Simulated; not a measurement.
# Nb chain started as a strip of triangles: period, moment and channels by functional

How many channels does the Nb chain started as a strip of triangles carry, and how sure is the answer?

Calculated with an electronic-structure code; DFT PBE, plane waves, PAW; relaxation of a chain's period, in the first sound run; inputs show where later runs differ.

### 1. The starting structure

The cell holds 2 atoms: 2 Nb. Cell: a = 9.000 Å, b = 7.500 Å, c = 3.209 Å, α = 90.0°, β = 90.0°, γ = 90.0°. Vacuum lies along a and b. The structure's axis is c.

### 2. Relaxation of atoms and period, level PBE, cutoff 420 eV

Band widths follow the bond lengths, so the chain is relaxed first. The atoms and the third cell vector are free; the box across stays fixed as vacuum. Moments are seeded so that a magnetic state can form if it lies lower. A Fermi-Dirac smearing is set since the result may be a metal. The pressure printed is a third of the stress's trace over the whole box, vacuum included; only the stress along the axis is relaxed.

The input, input.yaml:

```yaml
crystal:
  lattice:
    - [9.0, 0.0, 0.0]
    - [0.0, 7.5, 0.0]
    - [0.0, 0.0, 3.20948]
  atoms:
    - { symbol: Nb, position: [0.347662222, 0.5, 0.0], spin: 2.0 }
    - { symbol: Nb, position: [0.652337778, 0.5, 0.5], spin: 2.0 }
magnetization:
  spin_polarized: true
kpoints:
  mp_grid: { grid: [1, 1, 25] }
scf:
  occupations: { method: fermi_dirac, width: 0.05 }
hamiltonian:
  xc: pbe
relax:
  cell: { fix: [a, b, alpha, beta, gamma] }
  max_steps: 60
```

Started as:

```
dft run input.yaml --threads 4 --pin off --max-ram 8192MiB --backend cpu --events-out ev --progress --plain --runs-dir out
```

Numbers of over 12 decimals in the logs are rounded to 6 here.

What it wrote:

```text
Engine: dft, aarch64-unknown-linux-gnu
Pseudopotentials: kind: paw
Pseudopotential: Nb, paw, valence charge 13, recommended cutoff 420 eV (normal), Nb.paw
Functional definition: PBE
  parameter kappa = 0.804
  parameter beta = 0.066725
  exchange = pbe_x(kappa = kappa, mu = beta*pi^2/3)
  correlation = pbe_c(beta = beta)
Crystal: 2 atoms, lattice volume = 216.640 Å³
Basis set: ecut = 420 eV, 4257 PW (Γ), exchange–correlation on 128×108×48 points (8 copies of the dense FFT grid, shifted against one another)
Bands: 19, of which v1, the nominal top of the filled ones, is band 13 counted from 1 (12 counted from 0)
Symmetry: 8 space group operations
Space group: Pmma (ITA 51), of the structure as read, at distance tolerance 6.0e-5 Å
Magnetic group: BNS 51.289 (UNI 387), of the structure as read, at distance tolerance 6.0e-5 Å
k-points: 13 of 25
Non-local potential: Nb, projectors of the file, l = 0: 3, l = 1: 2, l = 2: 2, l = 3: 1
PAW form: soft (Blöchl's): semilocal exchange-correlation on the pseudo side does not see the compensation charge
PAW one-centre angular grid: Nb, 590 points (default); XC on 64 Gauss nodes
Initial density: superposition of atomic densities (neutral atoms: chi_scale 0, normalization atom)
Starting moments: Σ|m| = 4 μB on 2 of 2 sites
Initial wavefunctions: pseudopotential atomic-orbital guess
Functional: x = pbe(κ = 0.804, μ = 0.219515), c = pbe(β = 0.066725)
SCF iter   1: F=—  HF=-9096.112434 eV  |F-HF|=—  |Δ(HF+E_count)|=         —  Δρ=1.75e-2 (↑1.75e-2 ↓1.42e-2)  dr2=5.78e0  dr2_m=9.31e-2  M=3.573 μB ∫|m|=3.573 μB  β_m=0.30  ethr=3.10e-3  ⟨swp⟩=4.9  Hψ=2166  notcnv=0
Mixer restart at iter 1: flushing history
preconditioner: auto → LDOS  [metal: Δε(μ)=0.037 eV  Ē_g=2.297 eV  σ=0.050 eV  W_gap=0.18  n_scr=20 (ndim 8)  ℏωp=8.0 eV  f_vac=0.488  D(μ)=5.98/eV (n_scr^D=36)]
spin=Collinear: LDOS preconditioning applied to the charge; magnetization (m = ρ↑ − ρ↓) channel mixes plain (no charge-response kernel on spin).
SCF iter   2: F=—  HF=-9095.493805 eV  |F-HF|=—  |Δ(HF+E_count)|=   6.19e-1  Δρ=1.13e-2 (↑1.13e-2 ↓1.00e-2)  dr2=2.06e0  dr2_m=5.24e-2  M=3.660 μB ∫|m|=3.660 μB  β_m=0.52  ethr=3.10e-3  ⟨swp⟩=2.0  Hψ=984  notcnv=0  defer=4
SCF iter   3: F=—  HF=-9095.421213 eV  |F-HF|=—  |Δ(HF+E_count)|=   7.26e-2  Δρ=4.07e-3 (↑4.07e-3 ↓3.31e-3)  dr2=6.30e-2  dr2_m=1.23e-2  M=3.674 μB ∫|m|=3.674 μB  β_m=0.65  ethr=3.10e-3  ⟨swp⟩=3.0  Hψ=940  notcnv=0  defer=4
SCF iter   4: F=—  HF=-9095.517942 eV  |F-HF|=—  |Δ(HF+E_count)|=         —  Δρ=2.70e-3 (↑2.70e-3 ↓2.53e-3)  dr2=1.36e-2  dr2_m=1.18e-2  M=3.335 μB ∫|m|=3.345 μB  β_m=0.65  ethr=2.42e-4  ⟨swp⟩=2.1  Hψ=972  notcnv=0  defer=2
Mixer restart at iter 4: flushing history
SCF iter   5: F=—  HF=-9095.525555 eV  |F-HF|=—  |Δ(HF+E_count)|=   7.61e-3  Δρ=1.64e-3 (↑1.64e-3 ↓1.39e-3)  dr2=4.56e-3  dr2_m=3.86e-3  M=3.267 μB ∫|m|=3.283 μB  β_m=0.83  ethr=5.23e-5  ⟨swp⟩=2.3  Hψ=773  notcnv=0  defer=2
SCF iter   6: F=—  HF=-9095.531428 eV  |F-HF|=—  |Δ(HF+E_count)|=   5.87e-3  Δρ=3.11e-4 (↑3.11e-4 ↓1.79e-4)  dr2=2.77e-4  dr2_m=7.40e-5  M=3.193 μB ∫|m|=3.217 μB  β_m=0.91  ethr=1.75e-5  ⟨swp⟩=2.0  Hψ=934  notcnv=0  defer=2
SCF iter   7: F=—  HF=-9095.531737 eV  |F-HF|=—  |Δ(HF+E_count)|=   3.09e-4  Δρ=1.31e-4 (↑1.31e-4 ↓8.92e-5)  dr2=9.54e-5  dr2_m=9.74e-6  M=3.188 μB ∫|m|=3.212 μB  β_m=0.87  ethr=1.07e-6  ⟨swp⟩=2.1  Hψ=804  notcnv=0  defer=2
SCF iter   8: F=—  HF=-9095.531777 eV  |F-HF|=—  |Δ(HF+E_count)|=   3.96e-5  Δρ=4.41e-5 (↑3.48e-5 ↓4.41e-5)  dr2=1.86e-5  dr2_m=1.59e-6  M=3.185 μB ∫|m|=3.208 μB  β_m=0.82  ethr=3.67e-7  ⟨swp⟩=2.0  Hψ=787  notcnv=0  defer=2
SCF iter   9: F=—  HF=-9095.531783 eV  |F-HF|=—  |Δ(HF+E_count)|=   6.15e-6  Δρ=2.14e-5 (↑1.92e-5 ↓2.14e-5)  dr2=5.25e-7  dr2_m=6.80e-7  M=3.183 μB ∫|m|=3.206 μB  β_m=0.91  ethr=7.13e-8  ⟨swp⟩=2.6  Hψ=792  notcnv=0  defer=2
SCF iter  10: F=—  HF=-9095.531787 eV  |F-HF|=—  |Δ(HF+E_count)|=   4.75e-6  Δρ=1.06e-5 (↑9.20e-6 ↓1.06e-5)  dr2=1.74e-7  dr2_m=1.61e-7  M=3.181 μB ∫|m|=3.204 μB  β_m=0.95  ethr=2.02e-9  ⟨swp⟩=3.1  Hψ=1043  notcnv=0  defer=2
SCF iter  11: F=—  HF=-9095.531789 eV  |F-HF|=—  |Δ(HF+E_count)|=   1.05e-6  Δρ=6.05e-6 (↑4.28e-6 ↓6.05e-6)  dr2=4.57e-8  dr2_m=4.54e-8  M=3.179 μB ∫|m|=3.203 μB  β_m=0.98  ethr=6.67e-10  ⟨swp⟩=2.8  Hψ=979  notcnv=0  defer=2
SCF iter  12: F=—  HF=-9095.531789 eV  |F-HF|=—  |Δ(HF+E_count)|=   3.82e-7  Δρ=1.90e-6 (↑1.90e-6 ↓1.51e-6)  dr2=9.85e-9  dr2_m=3.97e-9  M=3.178 μB ∫|m|=3.201 μB  β_m=0.99  ethr=1.76e-10  ⟨swp⟩=3.0  Hψ=990  notcnv=0  defer=2
SCF iter  13: F=-9095.531789 eV  HF=-9095.531789 eV  |F-HF|=4.46e-10  |Δ(HF+E_count)|=   1.79e-8  Δρ=6.14e-7 (↑6.14e-7 ↓3.31e-7)  dr2=1.22e-9  dr2_m=1.93e-10  M=3.178 μB ∫|m|=3.201 μB  ethr=3.79e-11  ⟨swp⟩=1.8  Hψ=1686  notcnv=0
SCF 1 converged in 13 iterations: F = -9095.531789 eV  dr2 = 1.22e-9
  greatest PAW one-centre occupation: 0.998 electrons in one spin orbital (limit 2), on the Nb atom at site 1 (counted from 0), in its partial waves of l = 0
relax step   1: F+E_penalty+E_count = -9095.53178894 eV  Δ(F+E_penalty+E_count) = +0.000e0 eV  max|allowed force component| = 2.922e0 eV/Å  Δτ_max = 0.0000 Å  P = -4.933 GPa  Ω = 216.640 Å³  fix = [a, b, alpha, beta, gamma]  reactions: a -5.691, b -0.260 GPa  (13 SCF iters, dr2 threshold 1.00e-7 eV, accepted)
Crystal: 2 atoms, lattice volume = 210.612 Å³
Basis set: ecut = 420 eV, 4117 PW (Γ), exchange–correlation on 128×108×48 points (8 copies of the dense FFT grid, shifted against one another)
Initial density: handed on by an earlier stage of this run
Starting moments: Σ|m| = 4 μB on 2 of 2 sites; this step starts from the density that it was given
Initial wavefunctions: those handed on with the density
iter 1 solved again at ethr=8.83e-4 eV; its pass at ethr=3.10e-3 eV (dr2=2.30e-1 eV) is discarded
SCF iter   1: F=—  HF=-9097.114411 eV  |F-HF|=—  |Δ(HF+E_count)|=         —  Δρ=1.78e-2 (↑1.78e-2 ↓1.56e-2)  dr2=2.35e-1  dr2_m=4.82e-1  M=1.288 μB ∫|m|=1.339 μB  β_m=0.30  ethr=8.83e-4  ⟨swp⟩=1.0  Hψ=3075  notcnv=0
preconditioner: auto → LDOS  [metal: Δε(μ)=0.017 eV  Ē_g=2.322 eV  σ=0.050 eV  W_gap=0.09  n_scr=20 (ndim 8)  ℏωp=8.1 eV  f_vac=0.537  D(μ)=6.32/eV (n_scr^D=48)]
spin=Collinear: LDOS preconditioning applied to the charge; magnetization (m = ρ↑ − ρ↓) channel mixes plain (no charge-response kernel on spin).
SCF iter   2: F=—  HF=-9097.154988 eV  |F-HF|=—  |Δ(HF+E_count)|=   4.06e-2  Δρ=1.42e-2 (↑1.42e-2 ↓1.20e-2)  dr2=1.13e-1  dr2_m=3.05e-1  M=1.045 μB ∫|m|=1.109 μB  β_m=0.65  ethr=8.83e-4  ⟨swp⟩=2.0  Hψ=615  notcnv=0
[...]
relax step   4: F+E_penalty+E_count = -9098.86214523 eV  Δ(F+E_penalty+E_count) = -1.887e-1 eV  max|allowed force component| = 1.594e0 eV/Å  Δτ_max = 0.0701 Å  P = +0.415 GPa  Ω = 197.440 Å³  energy of the carried Pulay correction = +5.395e-4 eV  fix = [a, b, alpha, beta, gamma]  reactions: a +2.327, b -0.382 GPa  (10 SCF iters, dr2 threshold 2.00e-7 eV, accepted)
[...]
relax step   5: F+E_penalty+E_count = -9098.94755380 eV  Δ(F+E_penalty+E_count) = -8.541e-2 eV  max|allowed force component| = 2.473e-1 eV/Å  Δτ_max = 0.0814 Å  P = +0.073 GPa  Ω = 186.881 Å³  energy of the carried Pulay correction = +8.581e-4 eV  fix = [a, b, alpha, beta, gamma]  reactions: a -0.164, b -0.433 GPa  (10 SCF iters, dr2 threshold 2.00e-7 eV, accepted)
[...]
relax step   6: F+E_penalty+E_count = -9098.96315407 eV  Δ(F+E_penalty+E_count) = -1.560e-2 eV  max|allowed force component| = 1.920e-1 eV/Å  Δτ_max = 0.0152 Å  P = -0.214 GPa  Ω = 190.910 Å³  energy of the carried Pulay correction = +7.346e-4 eV  fix = [a, b, alpha, beta, gamma]  reactions: a -0.160, b -0.416 GPa  (10 SCF iters, dr2 threshold 2.00e-7 eV, accepted)
[...]
relax step   7: F+E_penalty+E_count = -9098.96445450 eV  Δ(F+E_penalty+E_count) = -1.300e-3 eV  max|allowed force component| = 5.734e-2 eV/Å  Δτ_max = 0.0097 Å  P = -0.052 GPa  Ω = 191.476 Å³  energy of the carried Pulay correction = +7.174e-4 eV  fix = [a, b, alpha, beta, gamma]  reactions: a +0.209, b -0.411 GPa  (9 SCF iters, dr2 threshold 2.00e-7 eV, accepted)
[...]
relax step   8: F+E_penalty+E_count = -9098.96455579 eV  Δ(F+E_penalty+E_count) = -1.013e-4 eV  max|allowed force component| = 9.174e-3 eV/Å  Δτ_max = 0.0022 Å  P = -0.103 GPa  Ω = 191.436 Å³  energy of the carried Pulay correction = +7.187e-4 eV  fix = [a, b, alpha, beta, gamma]  reactions: a +0.109, b -0.412 GPa  (9 SCF iters, dr2 threshold 2.00e-7 eV, accepted)
Basis set: ecut = 420 eV, 3755 PW (Γ), exchange–correlation on 128×108×40 points (8 copies of the dense FFT grid, shifted against one another)
Initial wavefunctions: pseudopotential atomic-orbital guess (no wavefunctions were taken with the density)
iter 1 solved again at ethr=3.61e-7 eV; its pass at ethr=3.10e-3 eV (dr2=9.39e-5 eV) is discarded
SCF iter   1: F=—  HF=-9098.963912 eV  |F-HF|=—  |Δ(HF+E_count)|=         —  Δρ=4.48e-5 (↑4.48e-5 ↓4.48e-5)  dr2=2.31e-6  dr2_m=2.15e-12  M=0.000 μB ∫|m|=0.000 μB  β_m=0.65  ethr=3.61e-7  ⟨swp⟩=3.8  Hψ=3840  notcnv=0
preconditioner: auto → LDOS  [metal: Δε(μ)=0.051 eV  Ē_g=3.272 eV  σ=0.050 eV  W_gap=0.24  n_scr=10 (ndim 8)  ℏωp=8.5 eV  f_vac=0.572  D(μ)=2.41/eV (n_scr^D=10)]
spin=Collinear: LDOS preconditioning applied to the charge; magnetization (m = ρ↑ − ρ↓) channel mixes plain (no charge-response kernel on spin).
SCF iter   2: F=—  HF=-9098.963913 eV  |F-HF|=—  |Δ(HF+E_count)|=   9.31e-7  Δρ=1.51e-5 (↑1.51e-5 ↓1.51e-5)  dr2=2.04e-7  dr2_m=1.15e-12  M=0.000 μB ∫|m|=0.000 μB  β_m=0.60  ethr=8.90e-9  ⟨swp⟩=2.7  Hψ=820  notcnv=0
SCF iter   3: F=—  HF=-9098.963914 eV  |F-HF|=—  |Δ(HF+E_count)|=   4.01e-7  Δρ=2.75e-6 (↑2.75e-6 ↓2.75e-6)  dr2=1.42e-8  dr2_m=5.99e-13  M=0.000 μB ∫|m|=0.000 μB  β_m=0.64  ethr=7.85e-10  ⟨swp⟩=2.8  Hψ=832  notcnv=0
SCF iter   4: F=—  HF=-9098.963914 eV  |F-HF|=—  |Δ(HF+E_count)|=   1.79e-8  Δρ=6.15e-7 (↑6.08e-7 ↓6.15e-7)  dr2=1.99e-9  dr2_m=3.12e-13  M=0.000 μB ∫|m|=0.000 μB  β_m=0.67  ethr=5.46e-11  ⟨swp⟩=2.3  Hψ=766  notcnv=0
SCF iter   5: F=—  HF=-9098.963914 eV  |F-HF|=—  |Δ(HF+E_count)|=   3.44e-9  Δρ=1.55e-7 (↑1.55e-7 ↓1.55e-7)  dr2=1.05e-10  dr2_m=1.51e-13  M=0.000 μB ∫|m|=0.000 μB  β_m=0.69  ethr=7.66e-12  ⟨swp⟩=2.7  Hψ=735  notcnv=0
SCF iter   6: F=—  HF=-9098.963914 eV  |F-HF|=—  |Δ(HF+E_count)|=  2.38e-10  Δρ=4.80e-8 (↑4.80e-8 ↓4.61e-8)  dr2=1.79e-11  dr2_m=7.49e-14  M=0.000 μB ∫|m|=0.000 μB  β_m=0.78  ethr=1.00e-12  ⟨swp⟩=2.0  Hψ=585  notcnv=0
SCF iter   7: F=-9098.963914 eV  HF=-9098.963914 eV  |F-HF|=7.28e-12  |Δ(HF+E_count)|=  2.73e-11  Δρ=1.49e-8 (↑1.49e-8 ↓1.10e-8)  dr2=8.93e-13  dr2_m=1.88e-14  M=0.000 μB ∫|m|=0.000 μB  ethr=1.00e-12  ⟨swp⟩=4.7  Hψ=1952  notcnv=0
the starting moments were not kept: the SCF closed with an absolute magnetisation of 1.0e-6 μB, where they sum to 4 μB in size (2 sites). That is at most 0.1 of that sum. Measured as dr2_m measures the in/out step, that magnetisation stands 7.2e-14 eV from none, at or under the dr2_threshold of 2.0e-11 eV: it is no larger than a step whose dr2_m would equal this threshold.
SCF 9 converged in 7 iterations: F = -9098.963914 eV  dr2 = 8.93e-13
relax step   9: F+E_penalty+E_count = -9098.96391381 eV  Δ(F+E_penalty+E_count) = +6.420e-4 eV  max|allowed force component| = 8.809e-3 eV/Å  Δτ_max = 0.0000 Å  P = -0.103 GPa  Ω = 191.436 Å³  fix = [a, b, alpha, beta, gamma]  reactions: a +0.111, b -0.412 GPa  stress off target by 8.19e-3 GPa on what of the cell is left free  SCF on the basis re-selected at this cell (its energy is not comparable with the rows above)  (7 SCF iters)
basis re-selected at this cell: Δ(F+E_penalty+E_count) = +6.420e-4 eV, ΔP = -0.000 GPa vs the last step (what re-selecting the basis moved, of the pressure what is left beyond the Pulay correction that the steps carried, after the strain that the cell walked since its last selection, with what the two solves' SCF thresholds leave and, on support functions, any second-order correction that the steps lacked; it is no measure of the basis error at this ecutwfc). The dense FFT grid was sized anew with the basis: this SCF ran on 64×54×20 points, the steps before it on 64×54×24, so part of this shift can come from that change (see relax.cell in the input reference). [rest of the remark cut]
SCF converged after 7 iterations
Magnetization: 0.0000 μB (13.0000 up, 13.0000 down)
Absolute magnetization: 0.0000 μB (∫|ρ↑−ρ↓|, with the PAW one-centre terms)
Spin contamination: 0.0000 ħ² per cell (⟨S²⟩ above its minimum at these occupations)
Per-site moments (μB) at R_I (Å): [(-1.0783135977874945e-7, 0.992026), (-1.0783135980956362e-7, 0.992026)]
Free energy (F): -9098.963914 eV
Harris-Foulkes:  -9098.963914 eV  (|F-HF|=7.28e-12)
Internal energy: -9098.945610 eV  (E = F + TS)
E sigma→0 (E₀):  -9098.954762 eV
Entropy (-TS):   -0.018304 eV (-9.152 meV/atom)
Fermi energy:    0.756710 eV
--- Per-component energies (eV) ---
  E_band       = -583.094359
  E_kinetic    = 789.983705
  E_local      = -5764.448991  (includes V_loc(G=0)·N_el)
  E_nonlocal   = 248.046780
  E_hartree    = 2390.709772
  E_xc         = -346.480796
  E_vxc        = -419.617959  (∫ρ·V_xc dr)
  E_paw        = -6149.285384  (= ΣΔE_a)
  E_vpaw       = -218.477419  (= ΣTr[D̂ρ^β])
  E_aug_tail   = 0.000014  (compensation charges beyond the density's cutoff)
  E_ewald      = -267.470711
  E_smearing   = -0.018304  (= −TS)
  E_closure    = -0.000000  (closes the sum)
  Σ components = -9098.963914   (vs F -9098.963914, Δ=0.00e0)
--- Forces (eV/Å), atoms counted from 1 ---
  atom   1  Nb     0.00880888     0.00000000     0.00000000
  atom   2  Nb    -0.00880888     0.00000000     0.00000000
  max |Σ_I F_I| component: 1.73e-18 eV/Å
--- Stress (GPa, compression-positive) ---
        0.111182       0.000000       0.000000
        0.000000      -0.412151       0.000000
        0.000000       0.000000      -0.008194
  P = ⅓ Tr σ = -0.1031 GPa (-1.031 kbar)
--- Relaxed structure (8 steps of the walk, 8 accepted, 1 SCFs on fresh bases) ---
  F+E_penalty+E_count = -9098.96391381 eV   max|allowed force component| = 8.809e-3 eV/Å   (the final SCF, on the basis selected at the relaxed cell)
  cell:  # Å, volume = 191.4358 Å³
    - [9.0, 0.0, 0.0]
    - [0.0, 7.5, 0.0]
    - [0.0, 0.0, 2.836086]
  atoms:
    - { symbol: Nb, position: [0.392091, 0.5, 0.0] }
    - { symbol: Nb, position: [0.607909, 0.5, 0.5] }
```

The job ended after 19 s (4 threads of Arm Neoverse V2, shared host; peak memory 0.52 GiB).

The steps of the relaxation:

| step | energy less that of the first step (eV) | largest force component (eV/Å) | pressure (GPa) | volume (Å³) |
| --- | --- | --- | --- | --- |
| 1 | 0.0000 | 2.9217 | -4.93 | 216.64 |
| 2 | -1.7719 | 4.2463 | -5.02 | 210.61 |
| 3 | -3.1417 | 1.4579 | -2.43 | 208.12 |
| 4 | -3.3304 | 1.5943 | 0.41 | 197.44 |
| 5 | -3.4158 | 0.2473 | 0.07 | 186.88 |
| 6 | -3.4314 | 0.1920 | -0.21 | 190.91 |
| 7 | -3.4327 | 0.0573 | -0.05 | 191.48 |
| 8 | -3.4328 | 0.0092 | -0.10 | 191.44 |
| 9* | -3.4321 | 0.0088 | -0.10 | 191.44 |

Relaxation steps marked * repeat the geometry before them on a plane-wave basis chosen anew for their cell, so energy and pressure can jump there.

The run keeps the 8 symmetry operations that it works with, so distortions that break them were not tested.

| cell as run | before | after | change |
| --- | --- | --- | --- |
| c (Å) | 3.209 | 2.836 | -11.6 % |

The atoms that moved most (Å, along periodic axes as changes of fractional coordinates times the final cell, across vacuum about the mean position):

| atom | dx | dy | dz | length |
| --- | --- | --- | --- | --- |
| Nb1 | 0.400 | 0.000 | 0.000 | 0.400 |
| Nb2 | -0.400 | 0.000 | 0.000 | 0.400 |

Final coordinates:

```
Nb
1.0
     9.00000    0.00000    0.00000
     0.00000    7.50000    0.00000
     0.00000    0.00000    2.83609
Nb
2
Direct
  0.39209 0.50000 0.00000
  0.60791 0.50000 0.50000
```

This step gave:

```
energy at zero smearing    : -9098.9548 eV
cell length along the wire : 2.836 Å
```

The cell's length comes to 2.836 Å with no moment.

[end of part 1 of 4]

[Logs are printed without paths, hosts, clocks, repeated set-up lines and the standing remarks that a program may print on its own settings, such as how far it seeks lower states.]

[Hosts, paths, dates, database ids (printed as entryN), source tags and the programs' standing remarks are cut or masked in the printed files.]
